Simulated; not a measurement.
# PtS2 monolayer (2H): optical mode 4 A1' against strain, fitted and tested on a withheld row

System: PtS2 monolayer (2H), 1 Pt and 2 S in the cell. From the study “PtS2 monolayer (2H) under biaxial strain in the plane of the sheet”.

Method: DFT PBE, scalar-relativistic, plane waves, PAW; PAW set soft_1. Settings shared by all rows: cutoff 420 eV. These are harmonic frequencies at zero temperature: anharmonic shifts, linewidths and thermal expansion are left out. Spin-orbit coupling is left out, which can matter for the heavy elements here. The starting cell was built on a prototype and not taken from a measurement. Only the zone centre was solved, so an instability at another wavevector cannot show here.

Optical modes are counted from below at rest and tracked from member to member by their patterns, and modes that stay within 0.3 cm⁻¹ of each other stand once; labels, where given, are those at rest; imaginary frequencies occur in the series; the cell is clamped and the atoms are relaxed; all runs use 15×15×1 k points and Methfessel-Paxton smearing of 0.2 eV.

Results; the value marked ? is withheld:

```csv
strain (%),optical mode 4 A1' (cm⁻¹)
-3,316.74
-2,314.29
-1,311.05
0,306.84
1,?
2,294.93
3,287.04
4,277.01
5,263.65
```

Fit the rows given and predict the optical mode 4 A1' at strain = 1 %.

**Law.** A mode that keeps its pattern shifts smoothly with strain, linearly at first; a cubic holds the slope and its change. In symbols, ω = c0 + c1 x + c2 x² + c3 x³, x in %, with optical mode 4 A1' in cm⁻¹.

**Fit.** Least squares on 8 rows gives c0 = 306.923, c1 = -4.505, c2 = -0.55629 and c3 = -0.053013.

```csv
strain (%),computed,fit,computed − fit
-3,316.74,316.863,-0.123
-2,314.29,314.132,0.158
-1,311.05,310.925,0.125
0,306.84,306.923,-0.083
2,294.93,295.264,-0.334
3,287.04,286.970,0.070
4,277.01,276.610,0.400
5,263.65,263.864,-0.214
```

At zero strain the mode shifts by -4.5 cm⁻¹, or -1.47 %, for each percent of strain.

**Prediction.** At strain = 1 % the law predicts 301.809 cm⁻¹. The computed value is 301.48 cm⁻¹, 0.329 below the prediction (0.1 % of it). The row lies between fitted rows, so this is an interpolation. The miss is 1.5 times the rms residual of the fit, 0.219.

Measured cost of this study's runs, whether or not they are used above (PBE, PtS2, 3 atoms, cutoff 420 eV), all on 4 threads of Arm Neoverse V1, shared host:

| run | k-mesh | runs | wall time |
| --- | --- | --- | --- |
| cell relaxation | 6×6×1 | 1 | 9.1 s |
| cell relaxation | 15×15×1 | 2 | 27 to 28 s each |
| DFPT phonons | 15×15×1 | 9 | 62 to 89 s each |
| relaxation of atoms | 15×15×1 | 8 | 16 to 23 s each |

[Logs are printed without paths, hosts, clocks, repeated set-up lines and the standing remarks that a program may print on its own settings, such as how far it seeks lower states.]

[Hosts, paths, dates, database ids (printed as entryN), source tags and the programs' standing remarks are cut or masked in the printed files.]
